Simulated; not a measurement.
**The 2H-WOS monolayer between two gates**

Aim: charge, voltage and capacitance of the 2H-WOS monolayer in a field-effect set-up.

Calculated with an electronic-structure code; plane-wave DFT, r2SCAN-D4, built-in PAW.

### Step 1. The starting structure

The cell holds 3 atoms: 1 S, 1 W and 1 O. Cell: a = 3.053 Å, b = 3.053 Å, c = 37.022 Å, α = 90.0°, β = 90.0°, γ = 120.0°. Vacuum lies along c.

### Step 2. Relaxing the slab

The starting cell is a guess, so the in-plane lattice and the atoms are relaxed first, with the slab cut off from its images along the normal.

input.yaml reads:

```yaml
crystal:
  lattice:
    - [3.052956, 0.0, 0.0]
    - [-1.526478, 2.6439374526, 0.0]
    - [0.0, 0.0, 37.022203859]
  atoms:
    - { symbol: S, position: [0.3333333333, 0.6666666667, 0.4591839012] }
    - { symbol: W, position: [0.0, 0.0, 0.5081319242] }
    - { symbol: O, position: [0.3333333333, 0.6666666667, 0.5408160988] }
  periodic: [true, true, false]
kpoints:
  mp_grid: { grid: [12, 12, 1] }
hamiltonian:
  xc: r2scan
  dispersion: d4
scf:
  occupations: { method: fermi_dirac, width: 0.05 }
  convergence: { dr2_threshold: 1.0e-09 }
relax:
  f_tol: 0.004
  max_steps: 90
  cell: {}
output:
  write_potential: true
  write_density: true
  volumetric_format: npy
```

On the command line:

```bash
> dft run input.yaml --threads 4 --pin off --max-ram 12288MiB --backend cpu --events-out ev --progress --plain --runs-dir out
```

Numbers of over 12 decimals in the logs are rounded to 6 here.

The log of the run:

```text
Warning: relax.cell: scf.convergence.dr2_threshold = 1e-9 eV is looser than the 1.76909956185e-10 eV advised for a relaxation that steers and ends on the stress (1e-10 eV for each atom of the cell: 3, times the square of relax.cell.stress_2d_tol = 0.05 N/m over 13.0 Å (the atoms' height at the walk's start and 5 Å past either face), 3.840e-2 GPa, over a crystal's default 0.05). What an SCF threshold leaves in a stress goes as its square root, and in the free energy as the threshold itself, and one threshold admits the most on a small cell: [figures from the program's tests cut] Set scf.convergence.dr2_threshold to 1.76909956185e-10 eV or tighter. [rest of the remark cut]
Engine: dft, x86_64-unknown-linux-gnu
Pseudopotentials: kind: paw
Pseudopotential: S, paw, valence charge 6, recommended cutoff 500 eV (meta_gga), S.paw
Pseudopotential: W, paw, valence charge 14, recommended cutoff 500 eV (meta_gga), W.paw
Pseudopotential: O, paw, valence charge 6, recommended cutoff 500 eV (meta_gga), O.paw
Functional definition: r2SCAN
  parameter k0 = 0.174
  parameter k1 = 0.065
  parameter a1 = 4.9479
  exchange = r2scan_x(k0 = k0, k1 = k1, a1 = a1)
  correlation = r2scan_c
Crystal: 3 atoms, lattice volume = 298.837 Å³
Basis set: ecut = 500 eV, 7659 PW (Γ), exchange–correlation on 96×96×1152 points (64 copies of the dense FFT grid, shifted against one another)
Bands: 17, of which v1, the nominal top of the filled ones, is band 13 counted from 1 (12 counted from 0)
Symmetry: 6 space group operations
Space group: P3m1 (ITA 156), of the structure as read, at distance tolerance 6.7e-5 Å
k-points: 19 of 144 (time reversal used)
Non-local potential: S, projectors of the file, l = 0: 2, l = 1: 2, l = 2: 2
Non-local potential: W, projectors of the file, l = 0: 3, l = 1: 2, l = 2: 2, l = 3: 1
Non-local potential: O, projectors of the file, l = 0: 2, l = 1: 2, l = 2: 1
PAW form: soft (Blöchl's): semilocal exchange-correlation on the pseudo side does not see the compensation charge
PAW frozen core: S, regenerated for the run's functional (the file was generated under x = pbe(κ = 0.804, μ = 0.219515), c = pbe(β = 0.066725))
PAW frozen core: W, regenerated for the run's functional (the file was generated under x = pbe(κ = 0.804, μ = 0.219515), c = pbe(β = 0.066725))
PAW frozen core: O, regenerated for the run's functional (the file was generated under x = pbe(κ = 0.804, μ = 0.219515), c = pbe(β = 0.066725))
PAW one-centre angular grid: S, 302 points (default); XC on 160 Gauss nodes
PAW one-centre angular grid: W, 590 points (default); XC on 160 Gauss nodes
PAW one-centre angular grid: O, 302 points (default); XC on 160 Gauss nodes
Initial density: superposition of atomic densities (neutral atoms: chi_scale 0, normalization atom), corrected by the library's trained network
Initial wavefunctions: pseudopotential atomic-orbital guess
Functional: x = r2scan, c = r2scan; τ floored in thin density (d = 2e-4 eV/Å³)
SCF iter   1: F=—  HF=-11872.776970 eV  |F-HF|=—  |Δ(HF+E_count)|=         —  Δρ=3.88e-3  dr2=3.19e-2  dr2_τ=9.82e-2  ethr=1.77e-3  ⟨swp⟩=15.2  Hψ=3240  notcnv=0
preconditioner: auto → Resta (q_TF=auto, 1.816 Å⁻¹)  ε∞=1.9  [insulator: Δε(μ)=1.614 eV  Ē_g=9.802 eV  σ=0.050 eV  W_gap=1.00  n_scr=20 (ndim 8)  ℏωp=9.1 eV  f_vac=0.822  D(μ)=0.00/eV (n_scr^D=0)  ε∞_Penn≈1.9  vacuum switching on, ρ_ref=7.0e-3 e/Å³]
SCF iter   2: F=—  HF=-11872.851984 eV  |F-HF|=—  |Δ(HF+E_count)|=   7.50e-2  Δρ=2.72e-3  dr2=4.14e-2  dr2_τ=1.79e-3  ethr=1.23e-4  ⟨swp⟩=3.6  Hψ=1021  notcnv=0
SCF iter   3: F=—  HF=-11872.857977 eV  |F-HF|=—  |Δ(HF+E_count)|=   5.99e-3  Δρ=2.16e-3  dr2=6.71e-2  dr2_τ=1.56e-3  ethr=1.23e-4  ⟨swp⟩=3.8  Hψ=671  notcnv=0
SCF iter   4: F=—  HF=-11872.853914 eV  |F-HF|=—  |Δ(HF+E_count)|=   4.06e-3  Δρ=1.09e-3  dr2=1.65e-3  dr2_τ=1.49e-4  ethr=1.23e-4  ⟨swp⟩=2.5  Hψ=600  notcnv=0
SCF iter   5: F=—  HF=-11872.856046 eV  |F-HF|=—  |Δ(HF+E_count)|=   2.13e-3  Δρ=3.71e-4  dr2=3.15e-4  dr2_τ=5.38e-5  ethr=6.33e-6  ⟨swp⟩=3.4  Hψ=766  notcnv=0
SCF iter   6: F=—  HF=-11872.856099 eV  |F-HF|=—  |Δ(HF+E_count)|=   5.37e-5  Δρ=9.38e-5  dr2=2.19e-5  dr2_τ=1.75e-6  ethr=1.21e-6  ⟨swp⟩=3.0  Hψ=628  notcnv=0
SCF iter   7: F=—  HF=-11872.856133 eV  |F-HF|=—  |Δ(HF+E_count)|=   3.37e-5  Δρ=3.86e-5  dr2=8.40e-6  dr2_τ=5.55e-7  ethr=8.43e-8  ⟨swp⟩=3.7  Hψ=787  notcnv=0
SCF iter   8: F=—  HF=-11872.856141 eV  |F-HF|=—  |Δ(HF+E_count)|=   8.16e-6  Δρ=1.27e-5  dr2=7.18e-7  dr2_τ=1.93e-8  ethr=3.23e-8  ⟨swp⟩=2.5  Hψ=465  notcnv=0
SCF iter   9: F=—  HF=-11872.856156 eV  |F-HF|=—  |Δ(HF+E_count)|=   1.42e-5  Δρ=4.70e-6  dr2=1.01e-7  dr2_τ=2.88e-9  ethr=2.76e-9  ⟨swp⟩=3.1  Hψ=589  notcnv=0
SCF iter  10: F=—  HF=-11872.856156 eV  |F-HF|=—  |Δ(HF+E_count)|=   3.40e-8  Δρ=1.60e-6  dr2=5.66e-9  dr2_τ=5.80e-10  ethr=3.89e-10  ⟨swp⟩=3.5  Hψ=710  notcnv=0
SCF iter  11: F=-11872.856156 eV  HF=-11872.856156 eV  |F-HF|=2.36e-11  |Δ(HF+E_count)|=  1.42e-10  Δρ=5.74e-7  dr2=7.24e-10  dr2_τ=5.61e-11  ethr=3.85e-12  ⟨swp⟩=11.7  Hψ=3164  notcnv=0
SCF 1 converged in 11 iterations: F = -11872.856156 eV  dr2 = 7.24e-10
  greatest PAW one-centre occupation: 0.999 electrons in one spin orbital (limit 2), on the W atom at site 1 (counted from 0), in its partial waves of l = 0
relax step   1: F+E_penalty+E_count = -11872.85615563 eV  Δ(F+E_penalty+E_count) = +0.000e0 eV  max|allowed force component| = 3.541e0 eV/Å  Δτ_max = 0.0000 Å  P = -9.894 N/m  Ω = 298.837 Å³  fix = [c, alpha, beta]  reactions: c +0.000 N/m  (11 SCF iters, accepted)
Crystal: 3 atoms, lattice volume = 294.655 Å³
Basis set: ecut = 500 eV, 7611 PW (Γ), exchange–correlation on 96×96×1152 points (64 copies of the dense FFT grid, shifted against one another)
Initial density: handed on by an earlier stage of this run
Initial wavefunctions: those handed on with the density
iter 1 solved again at ethr=7.85e-4 eV; its pass at ethr=3.10e-3 eV (dr2=2.04e-1 eV) is discarded
SCF iter   1: F=—  HF=-11872.933432 eV  |F-HF|=—  |Δ(HF+E_count)|=         —  Δρ=8.91e-3  dr2=2.23e-1  dr2_τ=1.38e0  ethr=7.85e-4  ⟨swp⟩=1.9  Hψ=3535  notcnv=0
eigensolver tolerance schedule calibrated: the retry pair's looser diagonalisation under-reported the residual by θ = 0.09 (0.14/decade); ethr = c·dr2/N_el runs at the constant in force after the calibration composes with the one it found (an armed cap, an earlier calibration), c = 4.8e-2
[...]
preconditioner: auto → Resta (q_TF=auto, 1.832 Å⁻¹)  ε∞=1.8  [insulator: Δε(μ)=1.842 eV  Ē_g=10.744 eV  σ=0.050 eV  W_gap=1.00  n_scr=20 (ndim 8)  ℏωp=9.3 eV  f_vac=0.827  D(μ)=0.00/eV (n_scr^D=0)  ε∞_Penn≈1.8  vacuum switching on, ρ_ref=8.4e-3 e/Å³]
SCF iter   2: F=—  HF=-11873.394771 eV  |F-HF|=—  |Δ(HF+E_count)|=   1.11e-3  Δρ=1.83e-3  dr2=2.57e-2  dr2_τ=6.36e-4  ethr=6.29e-5  ⟨swp⟩=3.5  Hψ=849  notcnv=0
SCF iter   3: F=—  HF=-11873.393572 eV  |F-HF|=—  |Δ(HF+E_count)|=   1.20e-3  Δρ=1.17e-3  dr2=1.12e-2  dr2_τ=3.58e-4  ethr=6.29e-5  ⟨swp⟩=3.3  Hψ=643  notcnv=0
SCF iter   4: F=—  HF=-11873.393103 eV  |F-HF|=—  |Δ(HF+E_count)|=   4.69e-4  Δρ=5.54e-4  dr2=2.03e-3  dr2_τ=6.26e-5  ethr=4.30e-5  ⟨swp⟩=1.4  Hψ=473  notcnv=0
SCF iter   5: F=—  HF=-11873.393040 eV  |F-HF|=—  |Δ(HF+E_count)|=   6.28e-5  Δρ=2.05e-4  dr2=1.07e-4  dr2_τ=6.36e-6  ethr=7.82e-6  ⟨swp⟩=3.3  Hψ=550  notcnv=0
SCF iter   6: F=—  HF=-11873.393061 eV  |F-HF|=—  |Δ(HF+E_count)|=   2.05e-5  Δρ=6.30e-5  dr2=8.37e-6  dr2_τ=1.51e-6  ethr=4.13e-7  ⟨swp⟩=3.7  Hψ=807  notcnv=0
SCF iter   7: F=—  HF=-11873.393069 eV  |F-HF|=—  |Δ(HF+E_count)|=   8.12e-6  Δρ=1.75e-5  dr2=5.58e-7  dr2_τ=4.11e-8  ethr=3.22e-8  ⟨swp⟩=3.2  Hψ=633  notcnv=0
SCF iter   8: F=—  HF=-11873.393085 eV  |F-HF|=—  |Δ(HF+E_count)|=   1.63e-5  Δρ=5.21e-6  dr2=9.88e-8  dr2_τ=1.07e-8  ethr=2.15e-9  ⟨swp⟩=3.6  Hψ=750  notcnv=0
SCF iter   9: F=—  HF=-11873.393085 eV  |F-HF|=—  |Δ(HF+E_count)|=   5.05e-8  Δρ=9.11e-7  dr2=3.21e-9  dr2_τ=1.29e-10  ethr=3.80e-10  ⟨swp⟩=2.9  Hψ=638  notcnv=0
SCF iter  10: F=-11873.393085 eV  HF=-11873.393085 eV  |F-HF|=2.51e-10  |Δ(HF+E_count)|=   7.51e-9  Δρ=2.13e-7  dr2=2.37e-10  dr2_τ=3.68e-11  ethr=3.85e-12  ⟨swp⟩=15.9  Hψ=3245  notcnv=0
SCF 3 converged in 10 iterations: F = -11873.393085 eV  dr2 = 2.37e-10
relax step   3: F+E_penalty+E_count = -11873.39308537 eV  Δ(F+E_penalty+E_count) = -5.932e-2 eV  max|allowed force component| = 2.784e-1 eV/Å  Δτ_max = 0.0630 Å  P = +0.341 N/m  Ω = 284.086 Å³  energy of the carried Pulay correction = +9.785e-4 eV  fix = [c, alpha, beta]  reactions: c +0.000 N/m  (10 SCF iters, accepted)
[...]
relax step   4: F+E_penalty+E_count = -11873.39741963 eV  Δ(F+E_penalty+E_count) = -4.334e-3 eV  max|allowed force component| = 7.428e-2 eV/Å  Δτ_max = 0.0153 Å  P = -0.089 N/m  Ω = 286.158 Å³  energy of the carried Pulay correction = +8.381e-4 eV  fix = [c, alpha, beta]  reactions: c -0.000 N/m  (9 SCF iters, accepted)
[...]
relax step   5: F+E_penalty+E_count = -11873.39751552 eV  Δ(F+E_penalty+E_count) = -9.589e-5 eV  max|allowed force component| = 5.804e-3 eV/Å  Δτ_max = 0.0013 Å  P = +0.027 N/m  Ω = 285.926 Å³  energy of the carried Pulay correction = +8.538e-4 eV  fix = [c, alpha, beta]  reactions: c +0.000 N/m  (9 SCF iters, accepted)
[...]
relax step   6: F+E_penalty+E_count = -11873.39751396 eV  Δ(F+E_penalty+E_count) = +1.553e-6 eV  max|allowed force component| = 5.212e-4 eV/Å  Δτ_max = 0.0001 Å  P = -0.002 N/m  Ω = 285.971 Å³  energy of the carried Pulay correction = +8.507e-4 eV  fix = [c, alpha, beta]  reactions: c -0.000 N/m  (6 SCF iters, accepted)
Initial wavefunctions: pseudopotential atomic-orbital guess (no wavefunctions were taken with the density)
iter 1 solved again at ethr=2.28e-7 eV; its pass at ethr=3.10e-3 eV (dr2=5.94e-5 eV) is discarded
SCF iter   1: F=—  HF=-11873.396650 eV  |F-HF|=—  |Δ(HF+E_count)|=         —  Δρ=5.14e-5  dr2=7.62e-7  dr2_τ=6.96e-6  ethr=2.28e-7  ⟨swp⟩=7.1  Hψ=5276  notcnv=0
SCF iter   2: F=—  HF=-11873.396641 eV  |F-HF|=—  |Δ(HF+E_count)|=   9.21e-6  Δρ=2.59e-5  dr2=1.95e-7  dr2_τ=2.69e-7  ethr=2.93e-9  ⟨swp⟩=3.9  Hψ=801  notcnv=0
SCF iter   3: F=—  HF=-11873.396642 eV  |F-HF|=—  |Δ(HF+E_count)|=   3.96e-7  Δρ=4.12e-6  dr2=6.41e-8  dr2_τ=6.03e-9  ethr=7.50e-10  ⟨swp⟩=3.7  Hψ=734  notcnv=0
SCF iter   4: F=-11873.396642 eV  HF=-11873.396642 eV  |F-HF|=1.23e-9  |Δ(HF+E_count)|=   1.04e-8  Δρ=8.95e-7  dr2=5.19e-10  dr2_τ=3.27e-10  ethr=3.85e-12  ⟨swp⟩=18.9  Hψ=4081  notcnv=0
SCF 7 converged in 4 iterations: F = -11873.396642 eV  dr2 = 5.19e-10
relax step   7: F+E_penalty+E_count = -11873.39664156 eV  Δ(F+E_penalty+E_count) = +8.724e-4 eV  max|allowed force component| = 4.188e-4 eV/Å  Δτ_max = 0.0000 Å  P = +0.000 N/m  Ω = 285.971 Å³  fix = [c, alpha, beta]  reactions: c +0.000 N/m  stress off target by 8.34e-5 N/m on what of the cell is left free  SCF on the basis re-selected at this cell (its energy is not comparable with the rows above)  (4 SCF iters)
basis re-selected at this cell: Δ(F+E_penalty+E_count) = +8.724e-4 eV, ΔP = +0.002 N/m vs the last step (what re-selecting the basis moved, of the pressure what is left beyond the Pulay correction that the steps carried, after the strain that the cell walked since its last selection, with what the two solves' SCF thresholds leave and, on support functions, any second-order correction that the steps lacked; it is no m [...]
WARN: The output density's exchange-correlation potential varies sharply where the density is thin. Do not read a vacuum level from v_tot or v_xc, or from such a field of the output density. On a cell that repeats whose density bears no net charge and no dipole along the vacuum's axis use v_es (v_loc + v_h of the components); under efield.dipole_correction with no amplitude use v_es + v_field, which holds any externa [...]
SCF converged after 4 iterations
Free energy (F): -11873.396642 eV
Harris-Foulkes:  -11873.396642 eV  (|F-HF|=1.23e-9)
Internal energy: -11873.396642 eV  (E = F + TS)
E sigma→0 (E₀):  -11873.396642 eV
Fermi energy:    -4.962233 eV
--- Per-component energies (eV) ---
  E_band       = -679.844371
  E_kinetic    = 735.813230
  E_local      = -64790.386600  (includes V_loc(G=0)·N_el)
  E_nonlocal   = 76.118228
  E_hartree    = 31954.677336
  E_xc         = -414.729390
  E_vxc        = -461.014487  (∫ρ·V_xc dr)
  E_paw        = -9362.081581  (= ΣΔE_a)
  E_vpaw       = -174.585815  (= ΣTr[D̂ρ^β])
  E_aug_tail   = 0.000981  (compensation charges beyond the density's cutoff)
  E_vtau       = 24.855188  (kinetic-family band-sum trace: ∫τ·v_τ [+ j·A + Jᵃ·Aᵃ] dr)
  E_ewald      = 29928.167255
  E_disp       = -0.246444  (pairwise vdW)
  E_core_change = -0.729656  (= ΣΔE_core)
  E_smearing   = -0.000000  (= −TS)
  E_closure    = 0.000000  (closes the sum)
  Σ components = -11873.396642   (vs F -11873.396642, Δ=0.00e0)
--- Forces (eV/Å), atoms counted from 1 ---
  atom   1  S      0.00000000     0.00000000     0.00020545
  atom   2  W      0.00000000     0.00000000     0.00020733
  atom   3  O      0.00000000    -0.00000000    -0.00042179
  max |Σ_I F_I| component: 9.01e-6 eV/Å
--- 2D stress c σ (N/m, compression-positive) ---
        0.000083       0.000000      -0.000000
        0.000000       0.000083      -0.000000
       -0.000000      -0.000000       0.000000
  P = ½ c Tr σ = 0.0001 N/m
--- Band table (eV; the first three rows and the last of 19) ---
  k-point 0: bands = [... 9 lower, -9.5135, -8.1682, -8.1682, -5.8000, -3.1948, -3.1948, -2.6488, -2.6488]
  k-point 1: bands = [... 9 lower, -9.5137, -8.4190, -8.2823, -5.9350, -3.3098, -3.2039, -2.8165, -2.4826]
  k-point 2: bands = [... 9 lower, -9.8675, -8.7526, -8.4956, -6.4067, -3.5121, -3.2630, -2.8605, -2.0172]
  k-point 18: bands = [... 9 lower, -11.1126, -10.2479, -9.2157, -6.8074, -4.1043, -2.3834, -1.4455, -0.5898]
  the weakly bound empty levels are not read free of the cell's end (no_gap_told)
--- Relaxed structure (6 steps of the walk, 6 accepted, 1 SCFs on fresh bases) ---
  F+E_penalty+E_count = -11873.39664156 eV   max|allowed force component| = 4.188e-4 eV/Å   (the final SCF, on the basis selected at the relaxed cell)
  cell:  # Å, volume = 285.9705 Å³
    - [2.986512, 0, 0]
    - [-1.493256, 2.586395, 0]
    - [0, 0, 37.022203859]
  atoms:
    - { symbol: S, position: [0.333333, 0.666667, 0.463063] }
    - { symbol: W, position: [0, -3.700743415524894e-17, 0.506936] }
    - { symbol: O, position: [0.333333, 0.666667, 0.538133] }
```

Wall time 27 s (4 threads of Intel Xeon 6975P-C (Granite Rapids), shared host); peak memory 1.2 GiB.

Step by step:

```
step  energy less that of the first step (eV)  largest force component (eV/Å)  volume (Å³)
   1                                   0.0000                          3.5405       298.84
   2                                  -0.4776                          1.3076       294.66
   3                                  -0.5369                          0.2784       284.09
   4                                  -0.5413                          0.0743       286.16
   5                                  -0.5414                          0.0058       285.93
   6                                  -0.5414                          0.0005       285.97
  7*                                  -0.5405                          0.0004       285.97
```

Relaxation steps marked * repeat the geometry before them on a plane-wave basis chosen anew for their cell, so energy and pressure can jump there.

The run keeps the 6 symmetry operations that it works with, so distortions that break them were not tested.

| cell as run | before | after | change |
| --- | --- | --- | --- |
| a (Å) | 3.053 | 2.987 | -2.2 % |
| b (Å) | 3.053 | 2.987 | -2.2 % |

The atoms that moved most (Å, along periodic axes as changes of fractional coordinates times the final cell, across vacuum about the mean position):

```
atom     dx     dy      dz  length
  S1  0.000  0.000   0.144   0.144
  O3  0.000  0.000  -0.099   0.099
  W2  0.000  0.000  -0.044   0.044
```

Final coordinates:

```cif
data_structure
_symmetry_space_group_name_H-M 'P 1'
_symmetry_Int_Tables_number 1
_cell_length_a 2.9865
_cell_length_b 2.9865
_cell_length_c 37.0222
_cell_angle_alpha 90.000
_cell_angle_beta 90.000
_cell_angle_gamma 120.000
_cell_volume 285.97
loop_
_atom_site_label
_atom_site_type_symbol
_atom_site_fract_x
_atom_site_fract_y
_atom_site_fract_z
_atom_site_occupancy
S1 S 0.33333 0.66667 0.46306 1
W2 W 0.00000 0.00000 0.50694 1
O3 O 0.33333 0.66667 0.53813 1
```

The lattice constant a goes from 3.053 to 2.987 Å.

(Continued in part 2 of 3.)

[Logs are printed without paths, hosts, clocks, repeated set-up lines and the standing remarks that a program may print on its own settings, such as how far it seeks lower states.]

[Hosts, paths, dates, database ids (printed as entryN), source tags and the programs' standing remarks are cut or masked in the printed files.]

[Maps of the electrostatic potential energy from the program leave out the sawtooth potential of an applied field or a dipole correction, so their vacuum need not be flat; planar profiles and work functions include it.]
